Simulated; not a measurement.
# How fast states decay through H2ClF

Aim: relax a made-up compound, H2ClF, and see how good a tunnel barrier it would be. It is built by putting Cl for part of the F in the HF structure of space group Cmc2_1, with the volume rescaled by atomic radii. The parent structure comes from the Materials Project.

Method: PBEsol DFT, plane waves, PAW files, in the first sound run; inputs show where later runs differ.

The structure was built from a prototype and need not be the compound's stable phase.

## Step 1: Starting point

The structure is monoclinic, space group Cm (No. 8). Conventional cell: a = 5.149 Å, b = 3.394 Å, c = 6.337 Å, α = 90.00°, β = 90.00°, γ = 90.00°. H has 1 F at 1.11 Å nearest. Nearest to H lie 1 Cl at 1.11 Å. F has 1 H at 1.11 Å nearest. Nearest to Cl lie 1 H at 1.11 Å. It derives from HF. Cl for part of the F in the HF structure of space group Cmc2_1. Farther neighbours and most contacts between anions are not listed.

## Step 2: Relaxing the new crystal

The substituted atoms don't fit the parent's cell, so cell and atoms relax together. A small smearing keeps the run stable in case the gap closes on the way.

File input.yaml:

```yaml
crystal:
  lattice:
    - [1.6970602128, -2.5745095576, 0.0]
    - [1.6970602128, 2.5745095576, 0.0]
    - [0.0, 0.0, 6.3370700396]
  atoms:
    - { symbol: H, position: [0.57172857, 0.42827143, 0.57927804] }
    - { symbol: H, position: [0.42827143, 0.57172857, 0.07927804] }
    - { symbol: F, position: [0.35543674, 0.64456326, 0.58272196] }
    - { symbol: Cl, position: [0.64456326, 0.35543674, 0.08272196] }
kpoints:
  mp_grid: { grid: [8, 8, 4] }
scf:
  occupations: { method: gaussian, width: 0.03 }
hamiltonian:
  xc: pbesol
output:
  forces: true
  stress: true
relax:
  f_tol: 0.02
  max_steps: 60
  cell: {}
```

On the command line:

```console
$ dft run input.yaml --threads 2 --pin off --max-ram 4096MiB --backend cpu --events-out ev --progress --plain --runs-dir out
```

Numbers of over 12 decimals in the logs are rounded to 6 here.

Log:

```text
Engine: dft, aarch64-unknown-linux-gnu
Pseudopotentials: kind: paw
Pseudopotential: H, paw, valence charge 1, recommended cutoff 420 eV (normal), H.paw
Pseudopotential: F, paw, valence charge 7, recommended cutoff 420 eV (normal), F.paw
Pseudopotential: Cl, paw, valence charge 7, recommended cutoff 420 eV (normal), Cl.paw
Functional definition: PBEsol
  exchange = pbesol_x
  correlation = pbesol_c
Crystal: 4 atoms, lattice volume = 55.375 Å³
Basis set: ecut = 420 eV, 1081 PW (Γ), exchange–correlation on 48×48×90 points (8 copies of the dense FFT grid, shifted against one another)
Bands: 12, of which v1, the nominal top of the filled ones, is band 8 counted from 1 (7 counted from 0)
Symmetry: 2 space group operations
Space group: Cm (ITA 8), of the structure as read, at distance tolerance 3.8e-5 Å
k-points: 78 of 256 (time reversal used)
Non-local potential: H, projectors of the file, l = 0: 2, l = 1: 1
Non-local potential: F, projectors of the file, l = 0: 2, l = 1: 2, l = 2: 1
Non-local potential: Cl, projectors of the file, l = 0: 2, l = 1: 2, l = 2: 2
PAW form: soft (Blöchl's): semilocal exchange-correlation on the pseudo side does not see the compensation charge
PAW frozen core: F, regenerated for the run's functional, and the local potential with it (the file was generated under x = pbe(κ = 0.804, μ = 0.219515), c = pbe(β = 0.066725))
PAW frozen core: Cl, regenerated for the run's functional, and the local potential with it (the file was generated under x = pbe(κ = 0.804, μ = 0.219515), c = pbe(β = 0.066725))
PAW one-centre angular grid: H, 110 points (default); XC on 64 Gauss nodes
PAW one-centre angular grid: F, 110 points (default); XC on 64 Gauss nodes
PAW one-centre angular grid: Cl, 110 points (default); XC on 64 Gauss nodes
Initial density: superposition of atomic densities (neutral atoms: chi_scale 0, normalization atom), corrected by the library's trained network
Initial wavefunctions: pseudopotential atomic-orbital guess
Functional: x = pbesol(κ = 0.804, μ = 0.123457), c = pbesol(β = 0.046)
SCF iter   1: F=—  HF=-1892.274115 eV  |F-HF|=—  |Δ(HF+E_count)|=         —  Δρ=7.61e-3  dr2=2.54e-2  ethr=1.77e-3  ⟨swp⟩=6.3  Hψ=6407  notcnv=0
preconditioner: auto → none  [insulator: Δε(μ)=4.003 eV  Ē_g=13.622 eV  σ=0.030 eV  W_gap=1.00  n_scr=8 (ndim 8)  ℏωp=18.7 eV  f_vac=0.116  D(μ)=0.00/eV (n_scr^D=0)  ε∞_Penn≈2.9]
SCF iter   2: F=—  HF=-1892.265170 eV  |F-HF|=—  |Δ(HF+E_count)|=   8.95e-3  Δρ=4.25e-3  dr2=6.48e-3  ethr=1.59e-4  ⟨swp⟩=2.1  Hψ=2469  notcnv=0
SCF iter   3: F=—  HF=-1892.263733 eV  |F-HF|=—  |Δ(HF+E_count)|=   1.44e-3  Δρ=1.35e-3  dr2=7.62e-4  ethr=4.05e-5  ⟨swp⟩=2.0  Hψ=1792  notcnv=0
SCF iter   4: F=—  HF=-1892.263752 eV  |F-HF|=—  |Δ(HF+E_count)|=   1.90e-5  Δρ=4.61e-4  dr2=8.39e-5  ethr=4.76e-6  ⟨swp⟩=2.9  Hψ=1526  notcnv=0
SCF iter   5: F=—  HF=-1892.263785 eV  |F-HF|=—  |Δ(HF+E_count)|=   3.31e-5  Δρ=8.57e-5  dr2=2.82e-6  ethr=5.25e-7  ⟨swp⟩=2.7  Hψ=1576  notcnv=0
SCF iter   6: F=-1892.263787 eV  HF=-1892.263787 eV  |F-HF|=4.76e-8  |Δ(HF+E_count)|=   2.22e-6  Δρ=1.17e-5  dr2=6.34e-8  ethr=6.25e-10  ⟨swp⟩=4.0  Hψ=4379  notcnv=0
SCF 1 converged in 6 iterations: F = -1892.263787 eV  dr2 = 6.34e-8
  greatest PAW one-centre occupation: 0.928 electrons in one spin orbital (limit 2), on the F atom at site 2 (counted from 0), in its partial waves of l = 0
relax step   1: F+E_penalty+E_count = -1892.26378717 eV  Δ(F+E_penalty+E_count) = +0.000e0 eV  max|allowed force component| = 8.952e0 eV/Å  Δτ_max = 0.0000 Å  P = +7.066 GPa  Ω = 55.375 Å³  (6 SCF iters, dr2 threshold 1.00e-7 eV, accepted)
Crystal: 4 atoms, lattice volume = 60.699 Å³
Basis set: ecut = 420 eV, 1177 PW (Γ), exchange–correlation on 48×48×90 points (8 copies of the dense FFT grid, shifted against one another)
Initial density: handed on by an earlier stage of this run
Initial wavefunctions: those handed on with the density
iter 1 solved again at ethr=1.15e-3 eV; its pass at ethr=3.10e-3 eV (dr2=1.83e-1 eV) is discarded
SCF iter   1: F=—  HF=-1893.360866 eV  |F-HF|=—  |Δ(HF+E_count)|=         —  Δρ=2.76e-2  dr2=1.84e-1  ethr=1.15e-3  ⟨swp⟩=1.0  Hψ=7767  notcnv=0
preconditioner: auto → none  [insulator: Δε(μ)=4.161 eV  Ē_g=13.628 eV  σ=0.030 eV  W_gap=1.00  n_scr=8 (ndim 8)  ℏωp=17.8 eV  f_vac=0.164  D(μ)=0.00/eV (n_scr^D=0)  ε∞_Penn≈2.7]
SCF iter   2: F=—  HF=-1893.308454 eV  |F-HF|=—  |Δ(HF+E_count)|=   5.24e-2  Δρ=1.15e-2  dr2=2.26e-2  ethr=1.15e-3  ⟨swp⟩=2.7  Hψ=1763  notcnv=0
SCF iter   3: F=—  HF=-1893.306803 eV  |F-HF|=—  |Δ(HF+E_count)|=   1.65e-3  Δρ=5.30e-3  dr2=4.56e-3  ethr=1.41e-4  ⟨swp⟩=2.0  Hψ=2380  notcnv=0
SCF iter   4: F=—  HF=-1893.306600 eV  |F-HF|=—  |Δ(HF+E_count)|=   2.03e-4  Δρ=1.50e-3  dr2=2.25e-4  ethr=2.85e-5  ⟨swp⟩=2.0  Hψ=1811  notcnv=0
SCF iter   5: F=—  HF=-1893.306740 eV  |F-HF|=—  |Δ(HF+E_count)|=   1.40e-4  Δρ=2.50e-4  dr2=7.08e-6  ethr=1.41e-6  ⟨swp⟩=2.3  Hψ=1175  notcnv=0
SCF iter   6: F=-1893.306750 eV  HF=-1893.306750 eV  |F-HF|=1.13e-8  |Δ(HF+E_count)|=   9.32e-6  Δρ=2.54e-5  dr2=2.43e-7  ethr=2.50e-9  ⟨swp⟩=3.2  Hψ=4077  notcnv=0
SCF 2 converged in 6 iterations: F = -1893.306750 eV  dr2 = 2.43e-7
  greatest PAW one-centre occupation: 0.929 electrons in one spin orbital (limit 2), on the F atom at site 2 (counted from 0), in its partial waves of l = 0
relax step   2: F+E_penalty+E_count = -1893.30674958 eV  Δ(F+E_penalty+E_count) = -1.043e0 eV  max|allowed force component| = 3.391e0 eV/Å  Δτ_max = 0.0822 Å  P = +1.932 GPa  Ω = 60.699 Å³  energy of the carried Pulay correction = -1.052e-2 eV  (6 SCF iters, dr2 threshold 4.00e-7 eV, accepted)
Crystal: 4 atoms, lattice volume = 65.518 Å³
Basis set: ecut = 420 eV, 1291 PW (Γ), exchange–correlation on 48×48×90 points (8 copies of the dense FFT grid, shifted against one another)
iter 1 solved again at ethr=1.93e-3 eV; its pass at ethr=3.10e-3 eV (dr2=3.09e-1 eV) is discarded
SCF iter   1: F=—  HF=-1893.541824 eV  |F-HF|=—  |Δ(HF+E_count)|=         —  Δρ=3.60e-2  dr2=3.10e-1  ethr=1.93e-3  ⟨swp⟩=1.0  Hψ=8223  notcnv=0
preconditioner: auto → none  [insulator: Δε(μ)=4.663 eV  Ē_g=13.311 eV  σ=0.030 eV  W_gap=1.00  n_scr=8 (ndim 8)  ℏωp=17.2 eV  f_vac=0.198  D(μ)=0.00/eV (n_scr^D=0)  ε∞_Penn≈2.7]
SCF iter   2: F=—  HF=-1893.502852 eV  |F-HF|=—  |Δ(HF+E_count)|=   3.90e-2  Δρ=1.59e-2  dr2=4.26e-2  ethr=1.93e-3  ⟨swp⟩=2.9  Hψ=1806  notcnv=0
SCF iter   3: F=—  HF=-1893.512060 eV  |F-HF|=—  |Δ(HF+E_count)|=   9.21e-3  Δρ=5.95e-3  dr2=8.81e-3  ethr=2.67e-4  ⟨swp⟩=2.0  Hψ=2341  notcnv=0
[...]
relax step  30: F+E_penalty+E_count = -1893.93526159 eV  Δ(F+E_penalty+E_count) = -2.170e-2 eV  max|allowed force component| = 7.156e-3 eV/Å  Δτ_max = 0.0000 Å  P = +0.155 GPa  Ω = 61.680 Å³  stress off target by 2.93e-1 GPa  SCF on the basis re-selected at this cell (its energy is not comparable with the rows above)  (7 SCF iters)
relax step  31: F+E_penalty+E_count = -1893.93366467 eV  Δ(F+E_penalty+E_count) = +1.597e-3 eV  max|allowed force component| = 2.610e-2 eV/Å  Δτ_max = 0.0167 Å  P = +0.121 GPa  Ω = 63.776 Å³  energy of the carried Pulay correction = -4.614e-3 eV  (5 SCF iters, dr2 threshold 2.15e-7 eV, accepted)
relax step  32: F+E_penalty+E_count = -1893.93095405 eV  Δ(F+E_penalty+E_count) = +2.711e-3 eV  max|allowed force component| = 2.044e-2 eV/Å  Δτ_max = 0.0037 Å  P = -0.000 GPa  Ω = 64.999 Å³  energy of the carried Pulay correction = -7.881e-3 eV  (5 SCF iters, dr2 threshold 1.08e-7 eV, accepted)
relax step  33: F+E_penalty+E_count = -1893.93109465 eV  Δ(F+E_penalty+E_count) = -1.406e-4 eV  max|allowed force component| = 3.705e-3 eV/Å  Δτ_max = 0.0031 Å  P = -0.005 GPa  Ω = 64.964 Å³  energy of the carried Pulay correction = -7.780e-3 eV  (5 SCF iters, dr2 threshold 2.61e-8 eV, accepted)
relax step  34: F+E_penalty+E_count = -1893.94019347 eV  Δ(F+E_penalty+E_count) = -9.099e-3 eV  max|allowed force component| = 4.378e-3 eV/Å  Δτ_max = 0.0000 Å  P = +0.057 GPa  Ω = 64.964 Å³  stress off target by 1.42e-1 GPa  SCF on the basis re-selected at this cell (its energy is not comparable with the rows above)  (7 SCF iters)
relax step  35: F+E_penalty+E_count = -1893.93828769 eV  Δ(F+E_penalty+E_count) = +1.906e-3 eV  max|allowed force component| = 7.039e-3 eV/Å  Δτ_max = 0.0073 Å  P = +0.032 GPa  Ω = 66.343 Å³  energy of the carried Pulay correction = -2.801e-3 eV  (5 SCF iters, dr2 threshold 5.02e-8 eV, accepted)
relax step  36: F+E_penalty+E_count = -1893.93707249 eV  Δ(F+E_penalty+E_count) = +1.215e-3 eV  max|allowed force component| = 2.746e-3 eV/Å  Δτ_max = 0.0026 Å  P = +0.004 GPa  Ω = 66.920 Å³  energy of the carried Pulay correction = -4.103e-3 eV  (6 SCF iters, dr2 threshold 7.33e-9 eV, accepted)
relax step  37: F+E_penalty+E_count = -1893.94168861 eV  Δ(F+E_penalty+E_count) = -4.616e-3 eV  max|allowed force component| = 2.477e-3 eV/Å  Δτ_max = 0.0000 Å  P = +0.032 GPa  Ω = 66.920 Å³  stress off target by 8.36e-2 GPa  SCF on the basis re-selected at this cell (its energy is not comparable with the rows above)  (6 SCF iters)
relax step  38: F+E_penalty+E_count = -1893.94012868 eV  Δ(F+E_penalty+E_count) = +1.560e-3 eV  max|allowed force component| = 2.413e-3 eV/Å  Δτ_max = 0.0047 Å  P = +0.010 GPa  Ω = 67.881 Å³  energy of the carried Pulay correction = -1.845e-3 eV  (6 SCF iters, dr2 threshold 1.75e-8 eV, accepted)
relax step  39: F+E_penalty+E_count = -1893.93962317 eV  Δ(F+E_penalty+E_count) = +5.055e-4 eV  max|allowed force component| = 1.454e-3 eV/Å  Δτ_max = 0.0012 Å  P = -0.001 GPa  Ω = 68.136 Å³  energy of the carried Pulay correction = -2.366e-3 eV  (7 SCF iters, accepted)
relax step  40: F+E_penalty+E_count = -1893.94215455 eV  Δ(F+E_penalty+E_count) = -2.531e-3 eV  max|allowed force component| = 2.293e-3 eV/Å  Δτ_max = 0.0000 Å  P = +0.014 GPa  Ω = 68.136 Å³  stress off target by 5.55e-2 GPa  SCF on the basis re-selected at this cell (its energy is not comparable with the rows above)  (6 SCF iters)
relax step  41: F+E_penalty+E_count = -1893.94103161 eV  Δ(F+E_penalty+E_count) = +1.123e-3 eV  max|allowed force component| = 2.656e-3 eV/Å  Δτ_max = 0.0029 Å  P = +0.006 GPa  Ω = 68.796 Å³  energy of the carried Pulay correction = -1.230e-3 eV  (6 SCF iters, dr2 threshold 7.70e-9 eV, accepted)
relax step  42: F+E_penalty+E_count = -1893.94081214 eV  Δ(F+E_penalty+E_count) = +2.195e-4 eV  max|allowed force component| = 2.746e-3 eV/Å  Δτ_max = 0.0002 Å  P = -0.005 GPa  Ω = 68.912 Å³  energy of the carried Pulay correction = -1.456e-3 eV  (6 SCF iters, accepted)
iter 1 solved again at ethr=2.85e-7 eV; its pass at ethr=3.10e-3 eV (dr2=4.56e-5 eV) is discarded
SCF iter   1: F=—  HF=-1893.942031 eV  |F-HF|=—  |Δ(HF+E_count)|=         —  Δρ=1.09e-4  dr2=8.26e-7  ethr=2.85e-7  ⟨swp⟩=3.1  Hψ=9091  notcnv=0
preconditioner: auto → none  [insulator: Δε(μ)=6.056 eV  Ē_g=13.769 eV  σ=0.030 eV  W_gap=1.00  n_scr=8 (ndim 8)  ℏωp=16.7 eV  f_vac=0.248  D(μ)=0.00/eV (n_scr^D=0)  ε∞_Penn≈2.5]
SCF iter   2: F=—  HF=-1893.942232 eV  |F-HF|=—  |Δ(HF+E_count)|=   2.01e-4  Δρ=4.98e-5  dr2=2.69e-7  ethr=5.16e-9  ⟨swp⟩=2.0  Hψ=1542  notcnv=0
SCF iter   3: F=—  HF=-1893.942284 eV  |F-HF|=—  |Δ(HF+E_count)|=   5.23e-5  Δρ=2.44e-5  dr2=5.79e-8  ethr=1.68e-9  ⟨swp⟩=2.0  Hψ=1374  notcnv=0
SCF iter   4: F=—  HF=-1893.942297 eV  |F-HF|=—  |Δ(HF+E_count)|=   1.30e-5  Δρ=2.00e-6  dr2=1.07e-9  ethr=3.62e-10  ⟨swp⟩=2.0  Hψ=1542  notcnv=0
SCF iter   5: F=—  HF=-1893.942297 eV  |F-HF|=—  |Δ(HF+E_count)|=   6.44e-8  Δρ=7.65e-7  dr2=8.51e-11  ethr=6.67e-12  ⟨swp⟩=2.3  Hψ=1375  notcnv=0
SCF iter   6: F=-1893.942297 eV  HF=-1893.942297 eV  |F-HF|=1.06e-10  |Δ(HF+E_count)|=   1.12e-8  Δρ=1.15e-7  dr2=5.13e-12  ethr=1.00e-12  ⟨swp⟩=4.8  Hψ=3143  notcnv=0
SCF 43 converged in 6 iterations: F = -1893.942297 eV  dr2 = 5.13e-12
relax step  43: F+E_penalty+E_count = -1893.94229712 eV  Δ(F+E_penalty+E_count) = -1.485e-3 eV  max|allowed force component| = 3.088e-3 eV/Å  Δτ_max = 0.0000 Å  P = +0.003 GPa  Ω = 68.912 Å³  stress off target by 3.85e-2 GPa  SCF on the basis re-selected at this cell (its energy is not comparable with the rows above)  (6 SCF iters)
basis re-selected at this cell: Δ(F+E_penalty+E_count) = -1.485e-3 eV, ΔP = +0.008 GPa vs the last step (what re-selecting the basis moved, of the pressure what is left beyond the Pulay correction that the steps carried, after the strain that the cell walked since its last selection, with what the two solves' SCF thresholds leave and, on support functions, any second-order correction that the steps lacked; it is no m [...]
SCF converged after 6 iterations
Free energy (F): -1893.942297 eV
Harris-Foulkes:  -1893.942297 eV  (|F-HF|=1.06e-10)
Internal energy: -1893.942297 eV  (E = F + TS)
E sigma→0 (E₀):  -1893.942297 eV
Fermi energy:    0.102345 eV
--- Per-component energies (eV) ---
  E_band       = -150.172698
  E_kinetic    = 390.837731
  E_local      = -1205.035878  (includes V_loc(G=0)·N_el)
  E_nonlocal   = 105.782324
  E_hartree    = 432.763772
  E_xc         = -200.197209
  E_vxc        = -242.933128  (∫ρ·V_xc dr)
  E_paw        = -836.465139  (= ΣΔE_a)
  E_vpaw       = -64.351466  (= ΣTr[D̂ρ^β])
  E_aug_tail   = 0.000166  (compensation charges beyond the density's cutoff)
  E_ewald      = -581.748937
  E_core_change = 0.120875  (= ΣΔE_core)
  E_smearing   = -0.000000  (= −TS)
  E_closure    = -0.000000  (closes the sum)
  Σ components = -1893.942297   (vs F -1893.942297, Δ=0.00e0)
--- Forces (eV/Å), atoms counted from 1 ---
  atom   1  H      0.00000000     0.00196042     0.00268077
  atom   2  H      0.00000000    -0.00094710     0.00063602
  atom   3  F      0.00000000    -0.00181842    -0.00308833
  atom   4  Cl     0.00000000     0.00080413    -0.00022829
  max |Σ_I F_I| component: 9.64e-7 eV/Å
--- Stress (GPa, compression-positive) ---
        0.038517       0.000000       0.000000
        0.000000      -0.011447      -0.002757
        0.000000      -0.002758      -0.018959
  P = ⅓ Tr σ = 0.0027 GPa (0.027 kbar)
--- Relaxed structure (36 steps of the walk, 33 accepted, 7 SCFs on fresh bases) ---
  F+E_penalty+E_count = -1893.94229712 eV   max|allowed force component| = 3.088e-3 eV/Å   (the final SCF, on the basis selected at the relaxed cell)
  cell:  # Å, volume = 68.9115 Å³
    - [2.171357, -3.499038, -0.040620]
    - [2.171357, 3.499038, 0.040620]
    - [0.0, 0.099985, 4.536209]
  atoms:
    - { symbol: H, position: [0.465721, 0.534279, 0.501859] }
    - { symbol: H, position: [0.512259, 0.487741, -0.047044] }
    - { symbol: F, position: [0.386361, 0.613639, 0.678048] }
    - { symbol: Cl, position: [0.635659, 0.364341, 0.191136] }
```

Run time: 85 s. Hardware: 2 threads of Arm Neoverse V2, shared host; peak memory 0.38 GiB.

Step by step (22 of 43):

| step | energy less that of the first step (eV) | largest force component (eV/Å) | pressure (GPa) | volume (Å³) |
| --- | --- | --- | --- | --- |
| 1 | 0.0000 | 8.9518 | 7.07 | 55.37 |
| 3 | -1.2486 | 1.0935 | -1.68 | 65.52 |
| 5 | -1.3134 | 0.1517 | 0.03 | 61.44 |
| 7 | -1.3034 | 1.3910 | -2.28 | 59.35 |
| 9 | -1.3406 | 0.2858 | -0.25 | 58.54 |
| 11 | -1.3982 | 0.5618 | -0.67 | 53.71 |
| 13 | -1.5065 | 0.4839 | 2.99 | 48.20 |
| 15 | -1.5411 | 0.0415 | 0.09 | 51.24 |
| 17 | -1.5419 | 0.0066 | 0.00 | 51.26 |
| 19 | -1.6209 | 0.0423 | 0.80 | 53.24 |
| 21 | -1.6261 | 0.1581 | 0.26 | 56.07 |
| 23* | -1.6519 | 0.0088 | 0.62 | 56.09 |
| 25 | -1.6519 | 0.0621 | 0.18 | 60.95 |
| 27 | -1.6507 | 0.0138 | 0.01 | 61.45 |
| 29 | -1.6498 | 0.0028 | 0.00 | 61.68 |
| 31 | -1.6699 | 0.0261 | 0.12 | 63.78 |
| 33 | -1.6673 | 0.0037 | -0.01 | 64.96 |
| 35 | -1.6745 | 0.0070 | 0.03 | 66.34 |
| 37* | -1.6779 | 0.0025 | 0.03 | 66.92 |
| 39 | -1.6758 | 0.0015 | 0.00 | 68.14 |
| 41 | -1.6772 | 0.0027 | 0.01 | 68.80 |
| 43* | -1.6785 | 0.0031 | 0.00 | 68.91 |

Relaxation steps marked * repeat the geometry before them on a plane-wave basis chosen anew for their cell, so energy and pressure can jump there. Other such steps can lie between the rows shown. Relaxation steps 7, 21, 26 were tried and not accepted.

The run keeps the 2 symmetry operations that it works with, so distortions that break them were not tested.

| cell as run | before | after | change |
| --- | --- | --- | --- |
| a (Å) | 3.084 | 4.118 | +33.6 % |
| b (Å) | 3.084 | 4.118 | +33.6 % |
| c (Å) | 6.337 | 4.537 | -28.4 % |
| α (°) | 90.00 | 88.36 | -1.8 % |
| β (°) | 90.00 | 91.64 | +1.8 % |
| γ (°) | 113.22 | 116.36 | +2.8 % |
| volume (Å³/atom) | 13.84 | 17.23 | +24.4 % |

The atoms that moved most (Å, as changes of fractional coordinates times the final cell):

| atom | dx | dy | dz | length |
| --- | --- | --- | --- | --- |
| H2 | 0.000 | -0.600 | -0.580 | 0.835 |
| H1 | 0.000 | 0.734 | -0.343 | 0.810 |
| Cl4 | 0.000 | 0.073 | 0.493 | 0.498 |
| F3 | 0.000 | -0.207 | 0.430 | 0.477 |

The relaxed structure:

```xyz
4
Lattice="2.1714 -3.4990 -0.0406 2.1714 3.4990 0.0406 0.0000 0.1000 4.5362" Properties=species:S:1:pos:R:3 pbc="T T T"
H     2.1714    0.2901    2.2793
H     2.1714   -0.0905   -0.2144
F     2.1714    0.8631    3.0850
Cl    2.1714   -0.9302    0.8560
```

Numbers from this step:

```
free energy  : -1893.9423 eV
Fermi energy : 0.1023 eV
pressure     : 0.002704 GPa
```

The largest force component on a free atom ends at 0.0031 eV/Å.

(Continued in part 2 of 3.)

[Logs are printed without paths, hosts, clocks, repeated set-up lines and the standing remarks that a program may print on its own settings, such as how far it seeks lower states.]

[Hosts, paths, dates, database ids (printed as entryN), source tags and the programs' standing remarks are cut or masked in the printed files.]
